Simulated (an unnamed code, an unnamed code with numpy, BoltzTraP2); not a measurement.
```json
{"subject": "KScSe2 (invented, chalcopyrite type): polar coupling, polarons and model mobilities", "lattice_ang": [[-3.69, 3.69, 4.7236], [3.69, -3.69, 4.7236], [3.69, 3.69, -4.7236]], "atoms": [["K", 0.0, 1.0, 1.0], ["K", 0.75, 0.25, 0.5], ["Sc", 0.5, 0.5, 0.0], ["Sc", 0.25, 0.75, 0.5], ["Se", 0.375, 0.8006, 0.9256], ["Se", 0.875, 0.4494, 0.0744], ["Se", 0.1994, 0.125, 0.5744], ["Se", 0.5506, 0.625, 0.4256]], "method": "DFT PBEsol, scalar-relativistic, plane waves, PAW", "program": "unnamed code and the unnamed code with numpy post-processing", "settings_of_one_run": "cutoff 420 eV, 6×6×6 k-mesh, fixed occupations", "cost": "3 runs, 4.7 min in all on 4 threads of AMD EPYC 9R45, shared host (the runs of this entry)", "notes": "The structure was built from a prototype and need not be the compound’s stable phase. The continuum model cannot tell whether a carrier traps itself on a few atoms, as holes do in many halides and oxides. These are closed-form models on parabolic, isotropic bands, good for trends. They leave out intervalley, optical deformation and piezoelectric scattering, so where polar coupling is weak the mobilities can be several times too high, for holes up to ten times. Semilocal functionals usually give gaps that are too small, and light masses that are too light along with them. Spin–orbit coupling is left out, which can shift and split bands of the heavier elements. The structure was built on a prototype and is not known to exist; its stability against other structures was not tested.", "results": {"electron_polaron": "α = 3.06, binding 101 meV, Hellwarth mobility (polar modes) 3.72 cm²/Vs at 300 K", "hole_polaron": "α = 3.43, binding 114 meV, Hellwarth mobility (polar modes) 3.57 cm²/Vs at 300 K"}}
```

[Launcher and loader lines and one remark on files are left out of these logs.]

[Logs are printed without paths, hosts, clocks, repeated set-up lines and the standing remarks that a program may print on its own settings, such as how far it seeks lower states.]

[Hosts, paths, dates, database ids (printed as entryN), source tags and the programs' standing remarks are cut or masked in the printed files.]
